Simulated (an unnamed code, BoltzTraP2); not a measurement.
# LiCuI2 (invented, CuAu-ordered zincblende type): band edges, effective masses and transport, part 2 of 3

Wanted: the gap, valleys, effective masses and constant-relaxation-time transport of LiCuI2 (invented, CuAu-ordered zincblende type).

unnamed code; DFT PBEsol, scalar-relativistic, plane waves, PAW.

So far, gap on the ground-state mesh (eV): step 2 (a first look on a coarse mesh) 1.71; step 3 (relaxing cell and atoms) 2.07.

**4. Relaxation**

Gaps and masses hang on the geometry, which is therefore relaxed at this level first.

The input, input.yaml:

```yaml
crystal:
  lattice:
    - [4.3352162611, 0.0, 0.0]
    - [0.0, 4.3352162611, 0.0]
    - [0.0, 0.0, 6.118158927]
  atoms:
    - { symbol: Li, position: [0.0, 0.0, 0.0] }
    - { symbol: Cu, position: [0.5, 0.5, 0.5] }
    - { symbol: I, position: [0.0, 0.5, 0.2660765364] }
    - { symbol: I, position: [0.5, 0.0, 0.7339234636] }
kpoints:
  mp_grid: { grid: [6, 6, 6] }
hamiltonian:
  xc: pbesol
scf:
  occupations: { method: gaussian, width: 0.02 }
output:
  forces: true
  stress: true
  eigenvalues: true
  write_density: true
  write_potential: true
  elf: true
  volumetric_format: npy
relax:
  adjacent_minimum: "off"
  f_tol: 0.005
  max_steps: 80
  cell: { stress_tol: 0.05 }
```

The run is started by

```console
dft run input.yaml --threads 2 --pin off --max-ram 5120MiB --backend cpu --events-out ev --progress --plain --runs-dir out
```

Numbers of over 12 decimals in the logs are rounded to 6 here.

What it wrote:

```text
[...]
Crystal: 4 atoms, lattice volume = 114.985 Å³
Basis set: ecut = 420 eV, 2245 PW (Γ), exchange–correlation on 60×60×90 points (8 copies of the dense FFT grid, shifted against one another)
Bands: 34, of which v1, the nominal top of the filled ones, is band 28 counted from 1 (27 counted from 0)
Symmetry: 8 space group operations
[...]
k-points: 40 of 216 (time reversal used)
[...]
SCF iter   1: F=—  HF=-21658.934871 eV  |F-HF|=—  |Δ(HF+E_count)|=         —  Δρ=5.85e-3  dr2=2.33e-2  ethr=1.77e-3  ⟨swp⟩=7.9  Hψ=6340  notcnv=0  defer=2
[...]
SCF iter   8: F=-21658.928966 eV  HF=-21658.928966 eV  |F-HF|=2.17e-8  |Δ(HF+E_count)|=   3.85e-7  Δρ=7.63e-6  dr2=5.26e-8  ethr=1.79e-10  ⟨swp⟩=14.4  Hψ=10087  notcnv=0
SCF 1 converged in 8 iterations: F = -21658.928966 eV  dr2 = 5.26e-8
[...]
relax step   1: F+E_penalty+E_count = -21658.92896586 eV  Δ(F+E_penalty+E_count) = +0.000e0 eV  max|allowed force component| = 4.649e-2 eV/Å  Δτ_max = 0.0000 Å  P = -0.177 GPa  Ω = 114.985 Å³  (8 SCF iters, dr2 threshold 1.00e-7 eV, accepted)
Crystal: 4 atoms, lattice volume = 114.683 Å³
[...]
SCF iter   6: F=-21658.930293 eV  HF=-21658.930293 eV  |F-HF|=1.14e-8  |Δ(HF+E_count)|=   1.34e-7  Δρ=5.87e-6  dr2=2.69e-8  ethr=3.20e-10  ⟨swp⟩=10.8  Hψ=10125  notcnv=0
SCF 2 converged in 6 iterations: F = -21658.930293 eV  dr2 = 2.69e-8
relax step   2: F+E_penalty+E_count = -21658.93029276 eV  Δ(F+E_penalty+E_count) = -1.327e-3 eV  max|allowed force component| = 2.492e-2 eV/Å  Δτ_max = 0.0118 Å  P = +0.002 GPa  Ω = 114.683 Å³  energy of the carried Pulay correction = +5.649e-5 eV  (6 SCF iters, dr2 threshold 1.79e-7 eV, accepted)
Crystal: 4 atoms, lattice volume = 114.414 Å³
Basis set: ecut = 420 eV, 2213 PW (Γ), exchange–correlation on 60×60×90 points (8 copies of the dense FFT grid, shifted against one another)
[...]
SCF iter   6: F=-21658.930980 eV  HF=-21658.930980 eV  |F-HF|=1.38e-9  |Δ(HF+E_count)|=   1.93e-8  Δρ=2.61e-6  dr2=8.22e-9  ethr=9.29e-11  ⟨swp⟩=9.8  Hψ=9169  notcnv=0
SCF 3 converged in 6 iterations: F = -21658.930980 eV  dr2 = 8.22e-9
relax step   3: F+E_penalty+E_count = -21658.93098003 eV  Δ(F+E_penalty+E_count) = -6.873e-4 eV  max|allowed force component| = 1.283e-2 eV/Å  Δτ_max = 0.0026 Å  P = +0.056 GPa  Ω = 114.414 Å³  energy of the carried Pulay correction = +1.068e-4 eV  (6 SCF iters, dr2 threshold 5.20e-8 eV, accepted)
[...]
relax step   4: F+E_penalty+E_count = -21658.93124112 eV  Δ(F+E_penalty+E_count) = -2.611e-4 eV  max|allowed force component| = 2.800e-4 eV/Å  Δτ_max = 0.0012 Å  P = +0.035 GPa  Ω = 114.461 Å³  energy of the carried Pulay correction = +9.799e-5 eV  (6 SCF iters, dr2 threshold 4.37e-8 eV, accepted)
[...]
SCF iter   7: F=-21658.931119 eV  HF=-21658.931119 eV  |F-HF|=7.28e-12  |Δ(HF+E_count)|=   1.42e-9  Δρ=1.69e-7  dr2=2.22e-11  ethr=1.00e-12  ⟨swp⟩=5.7  Hψ=7390  notcnv=0
SCF 5 converged in 7 iterations: F = -21658.931119 eV  dr2 = 2.22e-11
relax step   5: F+E_penalty+E_count = -21658.93111930 eV  Δ(F+E_penalty+E_count) = +1.218e-4 eV  max|allowed force component| = 2.857e-4 eV/Å  Δτ_max = 0.0000 Å  P = +0.035 GPa  Ω = 114.461 Å³  stress off target by 4.14e-2 GPa  SCF on the basis re-selected at this cell (its energy is not comparable with the rows above)  (7 SCF iters)
[...]
SCF converged after 7 iterations
Free energy (F): -21658.931119 eV
[...]
Internal energy: -21658.931119 eV  (E = F + TS)
E sigma→0 (E₀):  -21658.931119 eV
Fermi energy:    6.936991 eV
[...]
--- Forces (eV/Å), atoms counted from 1 ---
  atom   1  Li     0.00000000     0.00000000    -0.00000000
  atom   2  Cu     0.00000000     0.00000000    -0.00000000
  atom   3  I     -0.00000000    -0.00000000    -0.00028568
  atom   4  I     -0.00000000    -0.00000000     0.00028568
  max |Σ_I F_I| component: 7.87e-17 eV/Å
--- Stress (GPa, compression-positive) ---
        0.031338       0.000000       0.000000
        0.000000       0.031338       0.000000
        0.000000       0.000000       0.041366
  P = ⅓ Tr σ = 0.0347 GPa (0.347 kbar)
--- Band table (eV; the first three rows and the last of 40) ---
  k-point 0: bands = [... 24 lower, 4.5640, 5.8397, 5.8946, 5.8946, 7.9793, 8.8500, 10.0420, 11.2425, ... 2 higher]
  k-point 1: bands = [... 24 lower, 4.5669, 5.6686, 5.8261, 5.8261, 8.3539, 8.9765, 10.0604, 11.1808, ... 2 higher]
  k-point 2: bands = [... 24 lower, 4.5709, 5.4391, 5.6916, 5.6916, 9.0559, 9.3210, 9.9913, 11.1987, ... 2 higher]
  k-point 39: bands = [... 24 lower, 4.5219, 4.5219, 4.6983, 4.8996, 10.6020, 10.6020, 11.1002, 12.1342, ... 2 higher]
--- Relaxed structure (4 steps of the walk, 4 accepted, 1 SCFs on fresh bases) ---
[...]
cell:  # Å, volume = 114.4606 Å³
    - [4.296079, 0.0, 0]
    - [0.0, 4.296079, 0.0]
    - [0, 0.0, 6.201712]
  atoms:
    - { symbol: Li, position: [0, 0.0, 0] }
    - { symbol: Cu, position: [0.500000, 0.500000, 0.5] }
    - { symbol: I, position: [0, 0.500000, 0.267383] }
    - { symbol: I, position: [0.500000, 0.0, 0.732617] }
```

Elapsed: 22 s, on 2 threads of Intel Xeon Platinum 8559C (Emerald Rapids), shared host; peak memory 0.53 GiB.

Step by step:

| step | energy less that of the first step (eV) | largest force component (eV/Å) | pressure (GPa) | volume (Å³) |
| --- | --- | --- | --- | --- |
| 1 | 0.0000 | 0.0465 | -0.18 | 114.99 |
| 2 | -0.0013 | 0.0249 | 0.00 | 114.68 |
| 3 | -0.0020 | 0.0128 | 0.06 | 114.41 |
| 4 | -0.0023 | 0.0003 | 0.03 | 114.46 |
| 5* | -0.0022 | 0.0003 | 0.03 | 114.46 |

Relaxation steps marked * repeat the geometry before them on a plane-wave basis chosen anew for their cell, so energy and pressure can jump there.

Forces are held to the 8 operations that the run works with; a distortion that breaks them can't arise in this run.

| conventional cell, symmetrised | before | after | change |
| --- | --- | --- | --- |
| a (Å) | 4.335 | 4.296 | -0.9 % |
| b (Å) | 4.335 | 4.296 | -0.9 % |
| c (Å) | 6.118 | 6.202 | +1.4 % |
| volume (Å³/atom) | 28.75 | 28.62 | -0.5 % |

Final coordinates:

```cif
data_structure
_symmetry_space_group_name_H-M 'P 1'
_symmetry_Int_Tables_number 1
_cell_length_a 4.2961
_cell_length_b 4.2961
_cell_length_c 6.2017
_cell_angle_alpha 90.000
_cell_angle_beta 90.000
_cell_angle_gamma 90.000
_cell_volume 114.46
loop_
_atom_site_label
_atom_site_type_symbol
_atom_site_fract_x
_atom_site_fract_y
_atom_site_fract_z
_atom_site_occupancy
Li1 Li 0.00000 0.00000 0.00000 1
Cu2 Cu 0.50000 0.50000 0.50000 1
I3 I 0.00000 0.50000 0.26738 1
I4 I 0.50000 0.00000 0.73262 1
```

Numbers from this step:

* free energy: -21658.9311 eV
* pressure: 0.03468 GPa
* energy per atom: -5414.7328 eV
* volume per atom: 28.62 Å³
* gap on the ground-state mesh: 2.085 eV
* direct gap on the ground-state mesh: 2.085 eV

Valence density in the ac plane at fractional y = 0.000, with atoms of Li and I within 0.2 Å of it. It is the smooth field of the valence electrons, not physical close to the nuclei.

Values in e/Å³, 20 rows by 14 columns, each cell a mean:
```
 5  2  0  0  0  0  0  0  0  0  0  0  1  3
 1  0  0  0  0  0  1  1  0  0  0  0  0  1
 0  0  0  0  0  1  1  1  1  1  0  0  0  0
 0  0  0  0  1  2  6  8  5  1  1  0  0  0
 0  0  0  0  1  5 13 16 10  2  1  0  0  0
 0  0  0  0  1  5 13 16 11  2  1  0  0  0
 0  0  0  0  1  2  6  8  5  1  1  0  0  0
 0  0  0  0  0  1  1  2  1  1  0  0  0  0
 0  0  0  0  0  0  1  1  0  0  0  0  0  0
 0  0  0  0  0  0  0  0  0  0  0  0  0  0
 0  0  0  0  0  0  0  0  0  0  0  0  0  0
 0  0  0  0  0  0  0  0  0  0  0  0  0  0
 0  0  0  0  0  0  0  0  0  0  0  0  0  0
 0  0  0  0  0  0  0  0  0  0  0  0  0  0
 0  0  0  0  0  0  0  0  0  0  0  0  0  0
 0  0  0  0  0  0  0  0  0  0  0  0  0  0
 0  0  0  0  0  0  0  0  0  0  0  0  0  0
 0  0  0  0  0  0  0  0  0  0  0  0  0  0
 3  1  0  0  0  0  0  0  0  0  0  0  0  2
 8  3  0  0  0  0  0  0  0  0  0  0  1  5
```
Columns run along a (4.3 Å), rows up along c (6.2 Å). Atoms in or near the plane, at fractional coordinates: Li at (0.00, 0.00), I at (0.50, 0.73).

ELF in the ac plane at fractional y = 0.000, with atoms of Li and I within 0.2 Å of it. It is the smooth field of the valence electrons, not physical close to the nuclei.

Ten even steps from '0' (0.07 × 1e-1) to '9' (9.83 × 1e-1), each cell a mean:
```
96026777775128
31168777787402
00588665678730
02787533467851
03776423257862
02676423256751
02676533466741
01466655666630
00246666665310
00024566653100
00001233210000
00000001000000
00000000000000
00000000000000
00000000000000
00000000000000
00000000000000
10000000000000
85000122210017
98102455541049
```
Columns run along a (4.3 Å), rows up along c (6.2 Å). Atoms in or near the plane, at fractional coordinates: Li at (0.00, 0.00), I at (0.50, 0.73).

Electrostatic potential energy in the ac plane at fractional y = 0.000, with atoms of Li and I within 0.2 Å of it. With pseudopotentials it is smooth inside the atoms' cores, unlike the true potential.

Ten even steps from '0' (-15 eV) to '9' (11 eV), each cell a mean:
```
00578888888720
23777654577753
77875200036877
88862146304788
99851499812789
99851499812799
99962156404899
99985100026899
99998644578999
99999888889999
99999999999999
99999999999999
99999999999999
99999999999999
99999999999999
89999999999998
78899999999888
45789999999875
01588999998730
00478999998710
```
Columns run along a (4.3 Å; values clipped at the 3rd and 97th percentile), rows up along c (6.2 Å). Atoms in or near the plane, at fractional coordinates: Li at (0.00, 0.00), I at (0.50, 0.73).

**5. Tighter thresholds**

The runs that follow take small differences, which need a base closer to rest than an ordinary relaxation gives.

The input, input.yaml:

```yaml
crystal:
  lattice:
    - [4.2960791912, 0.0, 0.0]
    - [0.0, 4.2960791912, 0.0]
    - [0.0, 0.0, 6.2017122108]
  atoms:
    - { symbol: Li, position: [0.0, 0.0, 0.0] }
    - { symbol: Cu, position: [0.5, 0.5, 0.5] }
    - { symbol: I, position: [0.0, 0.5, 0.2673834275] }
    - { symbol: I, position: [0.5, 0.0, 0.7326165725] }
kpoints:
  mp_grid: { grid: [6, 6, 6] }
hamiltonian:
  xc: pbesol
scf:
  occupations: { method: fixed }
output:
  forces: true
  stress: true
  eigenvalues: true
relax:
  adjacent_minimum: "off"
  f_tol: 0.001
  max_steps: 60
  cell: { stress_tol: 0.01 }
```

What it wrote:

```text
[...]
Crystal: 4 atoms, lattice volume = 114.461 Å³
Basis set: ecut = 420 eV, 2213 PW (Γ), exchange–correlation on 60×60×90 points (8 copies of the dense FFT grid, shifted against one another)
Bands: 34, of which v1, the nominal top of the filled ones, is band 28 counted from 1 (27 counted from 0)
Symmetry: 8 space group operations
[...]
k-points: 40 of 216 (time reversal used)
[...]
--- Relaxed structure (4 steps of the walk, 4 accepted, 1 SCFs on fresh bases) ---
[...]
cell:  # Å, volume = 114.6126 Å³
    - [4.297100, 0, 0]
    - [0, 4.297100, 0]
    - [0, 0, 6.206993]
  atoms:
    - { symbol: Li, position: [0, 0, 0] }
    - { symbol: Cu, position: [0.5, 0.5, 0.5] }
    - { symbol: I, position: [0, 0.5, 0.267488] }
    - { symbol: I, position: [0.5, 0, 0.732512] }
[key lines of the parts left out:]
SCF converged after 7 iterations
Free energy (F): -21658.931146 eV
Fermi energy:    5.880223 eV
P = ⅓ Tr σ = -0.0011 GPa (-0.011 kbar)
```

Wall time 20 s (2 threads); peak memory 0.49 GiB.

Little changed from the start: no atom moved by 0.005 Å and no cell edge by 0.1 %.

This step gave:

```yaml
pressure: -0.001053 GPa
volume_per_atom: 28.65 Å³
gap_on_the_ground_state_mesh: 2.082 eV
direct_gap_on_the_ground_state_mesh: 2.082 eV
```

**6. Band mesh and path**

A mesh of 14×14×10 points at fixed density shows where the extrema lie and feeds the interpolation.

The input, input.yaml:

```yaml
crystal:
  lattice:
    - [4.2971001835, 0.0, 0.0]
    - [0.0, 4.2971001835, 0.0]
    - [0.0, 0.0, 6.2069930768]
  atoms:
    - { symbol: Li, position: [0.0, 0.0, 0.0] }
    - { symbol: Cu, position: [0.5, 0.5, 0.5] }
    - { symbol: I, position: [0.0, 0.5, 0.2674876855] }
    - { symbol: I, position: [0.5, 0.0, 0.7325123145] }
kpoints:
  mp_grid: { grid: [6, 6, 6] }
  band_path:
    path:
      - [[0.0, 0.0, 0.0], [0.0, 0.5, 0.0], [0.5, 0.5, 0.0], [0.0, 0.0, 0.0], [0.0, 0.0, 0.5], [0.0, 0.5, 0.5], [0.5, 0.5, 0.5], [0.0, 0.0, 0.5]]
      - [[0.0, 0.5, 0.0], [0.0, 0.5, 0.5]]
      - [[0.5, 0.5, 0.0], [0.5, 0.5, 0.5]]
    npoints: 8
hamiltonian:
  xc: pbesol
scf:
  occupations: { method: gaussian, width: 0.01 }
  n_extra_bands: 10
output:
  eigenvalues: true
  boltztrap: { nscf_kmesh: [14, 14, 10] }
checkpoint:
  read: start.run
  write: ck
  compress: false
  write_wavefunctions: false
  write_every: 100000
```

What it wrote:

```text
Warning: checkpoint.read: basis.xc_grid differs: saved 2, current 1 (points along each axis for each point of the dense box; where the key is left out runs that use forces, runs that use the stress, dielectric runs by a finite field, finite-displacement phonons, runs of phonons.displacement_patterns under a GGA or a meta-GGA, phonons by method: dfpt, dielectric runs by the response, runs on support functions, runs on [...]
[...]
Crystal: 4 atoms, lattice volume = 114.613 Å³
Basis set: ecut = 420 eV, 2213 PW (Γ)
Bands: 38, of which v1, the nominal top of the filled ones, is band 28 counted from 1 (27 counted from 0)
Symmetry: 8 space group operations
[...]
k-points: 40 of 216 (time reversal used)
[...]
SCF iter   3: F=-21658.931156 eV  HF=-21658.931156 eV  |F-HF|=1.46e-11  |Δ(HF+E_count)|=  2.40e-10  Δρ=3.34e-7  dr2=8.02e-11  ethr=1.52e-12  ⟨swp⟩=1.0  Hψ=4064  notcnv=0
SCF 1 converged in 3 iterations: F = -21658.931156 eV  dr2 = 8.02e-11
[...]
NSCF: frozen V_eff on 75 k-points
[...]
SCF converged after 3 iterations
Free energy (F): -21658.931156 eV
[...]
Internal energy: -21658.931156 eV  (E = F + TS)
E sigma→0 (E₀):  -21658.931156 eV
Fermi energy:    6.921002 eV
[...]
--- Band table (eV; the first three rows and the last of 40) ---
  k-point 0: bands = [... 24 lower, 4.5523, 5.8250, 5.8802, 5.8802, 7.9617, 8.8383, 10.0281, 11.2273, ... 6 higher]
  k-point 1: bands = [... 24 lower, 4.5552, 5.6543, 5.8122, 5.8122, 8.3360, 8.9642, 10.0461, 11.1659, ... 6 higher]
  k-point 2: bands = [... 24 lower, 4.5592, 5.4253, 5.6785, 5.6785, 9.0382, 9.3066, 9.9768, 11.1836, ... 6 higher]
  k-point 39: bands = [... 24 lower, 4.5108, 4.5108, 4.6870, 4.8874, 10.5845, 10.5845, 11.0792, 12.1131, ... 6 higher]
```

Elapsed: 21 s, on 2 threads; peak memory 0.74 GiB.

Numbers from this step:

```
free energy : -21658.9312 eV
```

The electronic bands at the labelled points (eV, zero at the Fermi level of the run; v1 is the highest filled band, c1 the lowest empty one):

| point | v4 | v3 | v2 | v1 | c1 | c2 | c3 | c4 |
| --- | --- | --- | --- | --- | --- | --- | --- | --- |
| Γ | -2.37 | -1.10 | -1.04 | -1.04 | 1.04 | 1.92 | 3.11 | 4.31 |
| halfway | -2.25 | -1.76 | -1.51 | -1.17 | 2.05 | 2.92 | 4.08 | 4.69 |
| X | -2.09 | -1.93 | -1.88 | -1.43 | 2.77 | 3.83 | 4.56 | 4.85 |
| halfway | -2.24 | -2.07 | -2.06 | -1.88 | 2.64 | 2.88 | 3.17 | 4.39 |
| M | -2.35 | -2.35 | -2.12 | -2.08 | 1.92 | 1.92 | 2.20 | 3.83 |
| halfway | -2.23 | -1.85 | -1.78 | -1.71 | 2.72 | 3.16 | 3.80 | 5.22 |
| Γ | -2.37 | -1.10 | -1.04 | -1.04 | 1.04 | 1.92 | 3.11 | 4.31 |
| halfway | -2.36 | -1.40 | -1.18 | -1.18 | 1.77 | 2.19 | 3.12 | 4.22 |
| Z | -2.36 | -1.58 | -1.31 | -1.31 | 2.54 | 2.68 | 2.82 | 4.39 |
| halfway | -2.22 | -1.70 | -1.43 | -1.32 | 2.17 | 3.45 | 4.18 | 4.45 |
| R | -1.96 | -1.92 | -1.41 | -1.38 | 1.53 | 3.26 | 4.58 | 4.61 |
| halfway | -2.30 | -2.09 | -1.95 | -1.76 | 2.92 | 3.81 | 3.85 | 4.28 |
| A | -2.41 | -2.41 | -2.23 | -2.03 | 3.66 | 3.66 | 4.16 | 5.19 |
| halfway | -2.25 | -2.03 | -1.63 | -1.53 | 3.02 | 3.69 | 4.46 | 4.85 |
| Z | -2.36 | -1.58 | -1.31 | -1.31 | 2.54 | 2.68 | 2.82 | 4.39 |
| jump to X | -2.09 | -1.93 | -1.88 | -1.43 | 2.77 | 3.83 | 4.56 | 4.85 |
| halfway | -2.01 | -1.94 | -1.67 | -1.40 | 2.13 | 3.62 | 4.35 | 4.47 |
| R | -1.96 | -1.92 | -1.41 | -1.38 | 1.53 | 3.26 | 4.58 | 4.61 |
| jump to M | -2.35 | -2.35 | -2.12 | -2.08 | 1.92 | 1.92 | 2.20 | 3.83 |
| halfway | -2.38 | -2.38 | -2.17 | -2.08 | 2.54 | 2.54 | 2.90 | 4.32 |
| A | -2.41 | -2.41 | -2.23 | -2.03 | 3.66 | 3.66 | 4.16 | 5.19 |

The path shows a direct gap of 2.08 eV (valence top at Γ, conduction bottom at Γ).

**7. Effective masses**

The curvature is taken from levels at small steps around each extremum, in 13 directions and at two step lengths.

input.yaml, the sections that differ from step 6:

```yaml
kpoints:
  mp_grid: { grid: [6, 6, 6] }
output:
  eigenvalues: true
  eigenstates:
    kpoints:
      - [0.0, 0.0, 0.0]
      - [0.005471238, 0.0, 0.0]
      - [0.0, 0.005471238, 0.0]
      - [0.0, 0.0, 0.007902989]
      - [0.003868749, 0.003868749, 0.0]
      - [0.003868749, -0.003868749, 0.0]
      - [0.003868749, 0.0, 0.005588257]
      - [0.003868749, 0.0, -0.005588257]
      [... 204 more points cut here ...]
# crystal, hamiltonian, scf, checkpoint: as in step 6
```

What it wrote:

```text
[...]
Crystal: 4 atoms, lattice volume = 114.613 Å³
Basis set: ecut = 420 eV, 2213 PW (Γ)
Bands: 38, of which v1, the nominal top of the filled ones, is band 28 counted from 1 (27 counted from 0)
Symmetry: 8 space group operations
[...]
k-points: 40 of 216 (time reversal used)
[...]
SCF iter   3: F=-21658.931156 eV  HF=-21658.931156 eV  |F-HF|=1.46e-11  |Δ(HF+E_count)|=  2.40e-10  Δρ=3.34e-7  dr2=8.02e-11  ethr=1.52e-12  ⟨swp⟩=1.0  Hψ=4064  notcnv=0
SCF 1 converged in 3 iterations: F = -21658.931156 eV  dr2 = 8.02e-11
[...]
SCF converged after 3 iterations
Free energy (F): -21658.931156 eV
[...]
Internal energy: -21658.931156 eV  (E = F + TS)
E sigma→0 (E₀):  -21658.931156 eV
Fermi energy:    6.921002 eV
[...]
--- Band table (eV; the first three rows and the last of 40) ---
  k-point 0: bands = [... 24 lower, 4.5523, 5.8250, 5.8802, 5.8802, 7.9617, 8.8383, 10.0281, 11.2273, ... 6 higher]
  k-point 1: bands = [... 24 lower, 4.5552, 5.6543, 5.8122, 5.8122, 8.3360, 8.9642, 10.0461, 11.1659, ... 6 higher]
  k-point 2: bands = [... 24 lower, 4.5592, 5.4253, 5.6785, 5.6785, 9.0382, 9.3066, 9.9768, 11.1836, ... 6 higher]
  k-point 39: bands = [... 24 lower, 4.5108, 4.5108, 4.6870, 4.8874, 10.5845, 10.5845, 11.0792, 12.1131, ... 6 higher]
```

Wall time 19 s (2 threads); peak memory 0.74 GiB; 37 s of CPU time.

This step gave:

* gap: 2.082 eV
* least direct gap at the extrema: 2.082 eV

Principal masses from central differences at 0.008 and 0.03 1/Å; none where several bands meet, where no mass tensor could be fitted or where the gap at the point is too small for a parabola. Band extrema:

| band | point | k1 | k2 | k3 | valleys in the zone | degeneracy | E - E_VBM (eV) | direct gap there (eV) | m1 (m_e) | m2 (m_e) | m3 (m_e) | DOS mass of one valley (m_e) | conductivity mass (m_e) | non-parabolicity (1/eV) |
| --- | --- | --- | --- | --- | --- | --- | --- | --- | --- | --- | --- | --- | --- | --- |
| conduction | Γ | 0 | 0 | 0 | 1 | 1 | 2.082 | 2.082 | 0.223 | 0.223 | 0.25 | 0.232 | 0.231 | - |
| conduction | R | 0 | -0.5 | -0.5 | 2 | 1 | 2.572 | 2.91 | 0.207 | 0.325 | 0.624 | 0.348 | 0.316 | - |
| conduction | M | -0.5 | -0.5 | 0 | 1 | 2 | 2.959 | 4.001 | - | - | - | - | - | - |
| valence | Γ | 0 | 0 | 0 | 1 | 2 | 0 | 2.082 | - | - | - | - | - | - |

Cartesian directions of the cell. Directional masses, by row:

| band | point | branch from the edge | offset from the edge (eV) | m along 100 (m_e) | m along 010 (m_e) | m along 001 (m_e) | m along 110 (m_e) | m along 101 (m_e) | m along 011 (m_e) | m along 111 (m_e) |
| --- | --- | --- | --- | --- | --- | --- | --- | --- | --- | --- |
| conduction | Γ | 1 | 0 | 0.223 | 0.223 | 0.25 | 0.223 | 0.236 | 0.236 | 0.231 |
| conduction | R | 1 | 0 | 0.207 | 0.625 | 0.325 | 0.311 | 0.253 | 0.427 | 0.315 |
| conduction | M | 1 | 0 | 1.3 | 1.3 | 0.367 | 19.1 | 0.575 | 0.575 | 1.08 |
| conduction | M | 2 | 0 | 0.492 | 0.492 | 0.367 | 0.362 | 0.42 | 0.42 | 0.364 |
| valence | Γ | 1 | 0 | 4.13 | 4.13 | 1.45 | 0.771 | 2.14 | 2.14 | 0.917 |
| valence | Γ | 2 | 0 | 0.299 | 0.299 | 1.45 | 0.437 | 0.497 | 0.497 | 0.572 |
| valence | Γ | 3 | 0.0553 | 0.975 | 0.975 | 0.492 | 0.984 | 0.62 | 0.62 | 0.697 |

The band alignment (eV, zero at the valence-band maximum):

|  | energy (eV) |
| --- | --- |
| conduction Γ | 2.08 |
| conduction R | 2.57 |
| conduction M | 2.96 |
| conduction M | 2.96 |
| valence Γ | 0.00 |
| valence Γ | 0.00 |
| valence Γ | -0.06 |

The refined gap is 2.082 eV, within a few meV of the value on the ground-state mesh. Spin–orbit coupling is left out, and with these heavy atoms it can move the edges and change the masses.

[end of part 2 of 3]

[Launcher and loader lines and one remark on files are left out of these logs.]

[Logs are printed without paths, hosts, clocks, repeated set-up lines and the standing remarks that a program may print on its own settings, such as how far it seeks lower states.]

[Hosts, paths, dates, database ids (printed as entryN), source tags and the programs' standing remarks are cut or masked in the printed files.]
